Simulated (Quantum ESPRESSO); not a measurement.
# BaFeO3: cost and accuracy of the plane-wave cutoff, part 3 of 3

Aim: see how far moments and order energies of BaFeO3 move with the plane-wave cutoff, and what each rung costs.

Quantum ESPRESSO 7.5; LDA with U = 4.5 eV on Fe d (ortho-atomic projectors); plane waves with GBRV 1.5 LDA potentials, no spin-orbit coupling (settings of the first rung).

So far, largest spin moment in the atom's sphere (μB): step 2 (rung 1, start ferro +) 3.46; step 7 (rung 3, start antiferro q=(1/2,1/2,1/2) +-) 3.57; step 8 (rung 4, start ferro +) 3.58; step 9 (rung 4, start antiferro q=(1/2,1/2,1/2) +-) 3.57; step 10 (rung 5, start ferro +) 3.58.

### 11. Rung 5, start antiferro q=(1/2,1/2,1/2) +-

pw.in

```
&CONTROL
  calculation = 'scf'
  prefix = 'pwscf'
  outdir = './tmp'
  pseudo_dir = './pseudo'
  disk_io = 'nowf'
/
&SYSTEM
  ibrav = 0
  celldm(1) = 8
  nat = 10
  ntyp = 4
  ecutwfc = 56
  ecutrho = 392
  nbnd = 58
  occupations = 'smearing'
  smearing = 'fd'
  degauss = 0.00999582
  nspin = 2
  starting_magnetization(1) = 0
  starting_magnetization(2) = 0.25
  starting_magnetization(3) = -0.25
  starting_magnetization(4) = 0
/
&ELECTRONS
  conv_thr = 2d-08
  electron_maxstep = 150
  mixing_beta = 0.3
/
ATOMIC_SPECIES
Ba    137.3270 ba_lda_v1.uspp.F.UPF
Fe1    55.8450 fe_lda_v1.5.uspp.F.UPF
Fe2    55.8450 fe_lda_v1.5.uspp.F.UPF
O      15.9990 o_lda_v1.2.uspp.F.UPF
CELL_PARAMETERS alat
   1.8668446939339    0.0000000000000    0.0000000000000
   0.9334223469669    0.9334223469669    0.0000000000000
   0.9334223469669    0.0000000000000    0.9334223469669
ATOMIC_POSITIONS crystal
Ba      0.0000000000    0.0000000000    0.0000000000
Ba      0.5000000000    0.0000000000    0.0000000000
Fe1     0.7500000000    0.5000000000    0.5000000000
Fe2     0.2500000000    0.5000000000    0.5000000000
O       0.5000000000    0.5000000000    0.5000000000
O       0.0000000000    0.5000000000    0.5000000000
O       0.0000000000    0.0000000000    0.5000000000
O       0.5000000000    0.0000000000    0.5000000000
O       0.0000000000    0.5000000000    0.0000000000
O       0.5000000000    0.5000000000    0.0000000000
K_POINTS automatic
3 6 6 0 0 0
HUBBARD {ortho-atomic}
U Fe1-3d 4.5000
U Fe2-3d 4.5000
```

Command:

```
> OMP_NUM_THREADS=1 mpirun -n 2 pw.x -nk 2 -in pw.in > pw.out
```

What it wrote:

```text
     [... lines left out ...]
Program PWSCF v.7.5 starts
     [... lines left out ...]
     number of atoms/cell      =           10
     [... lines left out ...]
     number of electrons       =        88.00
     number of Kohn-Sham states=           58
     kinetic-energy cutoff     =      56.0000  Ry
     charge density cutoff     =     392.0000  Ry
     scf convergence threshold =      2.0E-08
     [... lines left out ...]
     48 Sym. Ops., with inversion, found (24 have fractional translation)
     [... lines left out ...]
     number of k points=    10  Fermi-Dirac smearing, width (Ry)=  0.0100
     [... lines left out ...]
     iteration # 13     ecut=    56.00 Ry     beta= 0.30
     [... lines left out ...]
     Magnetic moment per site  (integrated on atomic sphere of radius R)
     atom   1 (R=0.272)  charge=  6.7801  magn= -0.0000
     atom   2 (R=0.272)  charge=  6.7801  magn= -0.0000
     atom   3 (R=0.193)  charge= 12.9649  magn=  3.5707
     atom   4 (R=0.193)  charge= 12.9649  magn= -3.5707
     atom   5 (R=0.193)  charge=  5.3530  magn=  0.0000
     atom   6 (R=0.193)  charge=  5.3530  magn=  0.0000
     atom   7 (R=0.193)  charge=  5.3530  magn=  0.0000
     atom   8 (R=0.193)  charge=  5.3530  magn=  0.0000
     atom   9 (R=0.193)  charge=  5.3530  magn=  0.0000
     atom  10 (R=0.193)  charge=  5.3530  magn=  0.0000
     [... lines left out ...]
     Tr[ns(  3)] (up, down, total) =   4.81872  0.96515  5.78387
     [... lines left out ...]
     Tr[ns(  4)] (up, down, total) =   0.96515  4.81871  5.78386
     [... lines left out ...]
     the Fermi energy is    10.2221 ev
!    total energy              =    -835.22066766 Ry
     estimated scf accuracy    <          4.1E-09 Ry
     smearing contrib. (-TS)   =      -0.02338076 Ry
     [... lines left out ...]
     total magnetization       =     0.00 Bohr mag/cell
     absolute magnetization    =     7.93 Bohr mag/cell
     convergence has been achieved in  13 iterations
```

Run time: 3.7 min. Hardware: 2 MPI ranks of Intel Xeon Platinum 8175M at 2.50GHz (Skylake/Cascade Lake), shared host; peak memory 1.1 GiB; 7.3 min of CPU time.

Numbers from this step:

```
magnetization  : 0 μB
final state    : antiferromagnetic
largest moment : 3.571 μB
```

### 12. An input with a fault

One input was spoiled on purpose, to see how the program answers.

pw.in

```
&CONTROL
  calculation = 'scf'
  prefix = 'pwscf'
  outdir = './tmp'
  pseudo_dir = './pseudo'
  disk_io = 'nowf'
/
&SYSTEM
  ibrav = 0
  nat = 5
  ntyp = 3
  ecutwfc = 40
  ecutrho = 280
  nbnd = 33
  occupations = 'smearing'
  smearing = 'fd'
  degauss = 0.29399458
  nspin = 2
  starting_magnetization(1) = 0
  starting_magnetization(2) = 0.25
  starting_magnetization(3) = 0
/
&ELECTRONS
  conv_thr = 1d-08
  electron_maxstep = 50
  mixing_beta = 0.3
/
ATOMIC_SPECIES
Ba    137.3270 ba_lda_v1.uspp.F.UPF
Fe     55.8450 fe_lda_v1.5.uspp.F.UPF
O      15.9990 o_lda_v1.2.uspp.F.UPF
CELL_PARAMETERS angstrom
   3.9515666733    0.0000000000    0.0000000000
   0.0000000000    3.9515666733    0.0000000000
   0.0000000000    0.0000000000    3.9515666733
ATOMIC_POSITIONS crystal
Ba      0.0000000000    0.0000000000    0.0000000000
Fe      0.5000000000    0.5000000000    0.5000000000
O       0.0000000000    0.5000000000    0.5000000000
O       0.5000000000    0.0000000000    0.5000000000
O       0.5000000000    0.5000000000    0.0000000000
K_POINTS automatic
6 6 6 0 0 0
HUBBARD {ortho-atomic}
U Fe-3d 4.5000
```

What it wrote:

```text
[banner, memory and clock lines left out]
Program PWSCF v.7.5 starts

     Message from routine setup:
     using ibrav=0 with symmetry is DISCOURAGED, use correct ibrav instead

     bravais-lattice index     =            0
     lattice parameter (alat)  =       7.4674  a.u.
     unit-cell volume          =     416.3941 (a.u.)^3
     number of atoms/cell      =            5
     number of atomic types    =            3
     number of electrons       =        44.00
     number of Kohn-Sham states=           33
     kinetic-energy cutoff     =      40.0000  Ry
     charge density cutoff     =     280.0000  Ry
     scf convergence threshold =      1.0E-08
     mixing beta               =       0.3000
     number of iterations used =            8  plain     mixing
     Exchange-correlation= SLA  PZ   NOGX NOGC
                           (   1   1   0   0   0   0   0)
     Hubbard projectors: ortho-atomic
     Hubbard parameters of DFT+U (Dudarev formulation) in eV:
     U(Fe-3d) =  4.5000

     Internal variables: lda_plus_u =T, lda_plus_u_kind = 0

     Internal variables: orbital_resolved =F, hub_pot_fix =F, apply_U = F

     [... lines left out ...]
     PseudoPot. # 1 for Ba read from file:
     ba_lda_v1.uspp.F.UPF
     Pseudo is Ultrasoft + core correction, Zval = 10.0

     PseudoPot. # 2 for Fe read from file:
     fe_lda_v1.5.uspp.F.UPF
     Pseudo is Ultrasoft + core correction, Zval = 16.0

     PseudoPot. # 3 for O  read from file:
     o_lda_v1.2.uspp.F.UPF
     Pseudo is Ultrasoft + core correction, Zval =  6.0

     atomic species   valence    mass     pseudopotential
     Ba               10.00   137.32700     Ba( 1.00)
     Fe               16.00    55.84500     Fe( 1.00)
     O                 6.00    15.99900     O ( 1.00)

     Starting magnetic structure
     atomic species   magnetization
     Ba              0.000
     Fe              0.250
     O               0.000

     48 Sym. Ops., with inversion, found

   Cartesian axes

     site n.     atom                  positions (alat units)
         1        Ba     tau(   1) = (   0.0000000   0.0000000   0.0000000  )
         2        Fe     tau(   2) = (   0.5000000   0.5000000   0.5000000  )
         3        O      tau(   3) = (   0.0000000   0.5000000   0.5000000  )
         4        O      tau(   4) = (   0.5000000   0.0000000   0.5000000  )
         5        O      tau(   5) = (   0.5000000   0.5000000   0.0000000  )

     number of k points=    20  Fermi-Dirac smearing, width (Ry)=  0.2940

     Dense  grid:    32987 G-vectors     FFT dimensions: (  40,  40,  40)

     Smooth grid:    14147 G-vectors     FFT dimensions: (  32,  32,  32)

     Check: negative core charge=   -0.000020
     Generating pointlists ...
     new r_m :   0.2917 (alat units)  2.1781 (a.u.) for type    1
     new r_m :   0.2063 (alat units)  1.5401 (a.u.) for type    2
     new r_m :   0.2063 (alat units)  1.5401 (a.u.) for type    3

     Initial potential from superposition of free atoms

     starting charge      42.9873, renormalised to      44.0000

     negative rho (up, down):  5.005E-02 5.007E-02

     STARTING HUBBARD OCCUPATIONS:

     =================== HUBBARD OCCUPATIONS ===================
     ------------------------ ATOM    2 ------------------------
     Tr[ns(  2)] (up, down, total) =   5.00000  0.00000  5.00000
     Atomic magnetic moment for atom   2 =   5.00000
     [... lines left out ...]
     Number of occupied Hubbard levels =    5.0000

     Atomic wfc used for Hubbard projectors are orthogonalized

     Starting wfcs are   38 randomized atomic wfcs

     Self-consistent Calculation

     iteration #  1     ecut=    40.00 Ry     beta= 0.30
     Davidson diagonalization with overlap
     ethr =  1.00E-02,  avg # of iterations =  5.5

     =================== HUBBARD OCCUPATIONS ===================
     ------------------------ ATOM    2 ------------------------
     Tr[ns(  2)] (up, down, total) =   4.00738  1.92856  5.93594
     Atomic magnetic moment for atom   2 =   2.07883
     [... lines left out ...]
     Number of occupied Hubbard levels =    5.9359

     Threshold (ethr) on eigenvalues was too large:
     Diagonalizing with lowered threshold

     Davidson diagonalization with overlap
     ethr =  2.98E-04,  avg # of iterations =  6.1

     negative rho (up, down):  4.124E-02 4.087E-02

     total energy              =    -421.21063322 Ry
     estimated scf accuracy    <       0.13933306 Ry

     total magnetization       =     2.12 Bohr mag/cell
     absolute magnetization    =     2.15 Bohr mag/cell

     [... further iterations left out ...]

     iteration # 14     ecut=    40.00 Ry     beta= 0.30
     Davidson diagonalization with overlap
     ethr =  9.82E-11,  avg # of iterations =  2.1

     negative rho (up, down):  2.473E-02 2.473E-02

     Magnetic moment per site  (integrated on atomic sphere of radius R)
     atom   1 (R=0.292)  charge=  6.9156  magn= -0.0000
     atom   2 (R=0.206)  charge= 13.2084  magn=  0.0001
     atom   3 (R=0.206)  charge=  5.1721  magn= -0.0000
     atom   4 (R=0.206)  charge=  5.1721  magn= -0.0000
     atom   5 (R=0.206)  charge=  5.1721  magn= -0.0000

     End of self-consistent calculation

     =================== HUBBARD OCCUPATIONS ===================
     ------------------------ ATOM    2 ------------------------
     Tr[ns(  2)] (up, down, total) =   3.07964  3.07958  6.15922
     Atomic magnetic moment for atom   2 =   0.00006
     [... lines left out ...]
     Number of occupied Hubbard levels =    6.1592

     [... lines left out ...]
     the Fermi energy is    12.3856 ev

!    total energy              =    -421.40246781 Ry
     estimated scf accuracy    <          2.0E-09 Ry
     smearing contrib. (-TS)   =      -6.84975916 Ry
     internal energy E=F+TS    =    -414.55270865 Ry

     The total energy is F=E-TS. E is the sum of the following terms:
     one-electron contribution =    -201.79365773 Ry
     hartree contribution      =     127.79963366 Ry
     xc contribution           =     -77.94952918 Ry
     ewald contribution        =    -262.99924106 Ry
     Hubbard energy            =       0.39008566 Ry

     total magnetization       =     0.00 Bohr mag/cell
     absolute magnetization    =     0.00 Bohr mag/cell

     convergence has been achieved in  14 iterations
```

It took 46 s on 2 MPI ranks; peak memory 0.43 GiB; 91 s of CPU time.

The run converged, but its input is faulty, so its numbers are not to be trusted.

The fault in the input: a smearing of electronvolts.

### 13. The rungs together

Ladder, by row:

```
rung  cutoff (eV)  state from the first start  state from the second start  second less first (meV a seeded atom)  moment, first (μB)  moment, second (μB)  CPU time (s)
   1          245               ferromagnetic            antiferromagnetic                                  219.2               3.459                3.511         151.7
   2          327               ferromagnetic            antiferromagnetic                                  161.9               3.601                3.609           140
   3          435               ferromagnetic            antiferromagnetic                                  209.1               3.579                3.571           235
   4          544               ferromagnetic            antiferromagnetic                                    211               3.579                3.571         379.5
   5          762               ferromagnetic            antiferromagnetic                                  210.6               3.579                3.571         601.8
```

### 14. What came out

```yaml
range_of_the_largest_moment_first_start: 3.46 to 3.60 μB; second start 3.51 to 3.61 μB
range_of_cpu_time: 2.3 min to 10 min
range_of_the_energy_difference: 162 to 219 meV a seeded atom
first_rung_that_agrees_with_the_last_margins_below: 3
```

In words: From rung 3 on the states are those of the last rung, the moments stay within 0.05 μB of it and the difference within 11 meV; rung 3 took 39 % of its CPU time. Energies are free energies at an electronic temperature of 1580 K, which lowers moments and differences where the moments are itinerant. The smearing term is large for its width, so states at the Fermi level are partly filled: at this level the cell is a metal or has a gap of a few widths at most.

[Logs and program files are shortened in this print: banners, set-up blocks, solver, clock and traceback lines can be left out without a mark of their own.]

[Logs are printed without paths, hosts, clocks, repeated set-up lines and the standing remarks that a program may print on its own settings, such as how far it seeks lower states.]

[Hosts, paths, dates, database ids (printed as entryN), source tags and the programs' standing remarks are cut or masked in the printed files.]

[Where a cell is said to come from a database of computed structures, the database is the Materials Project.]
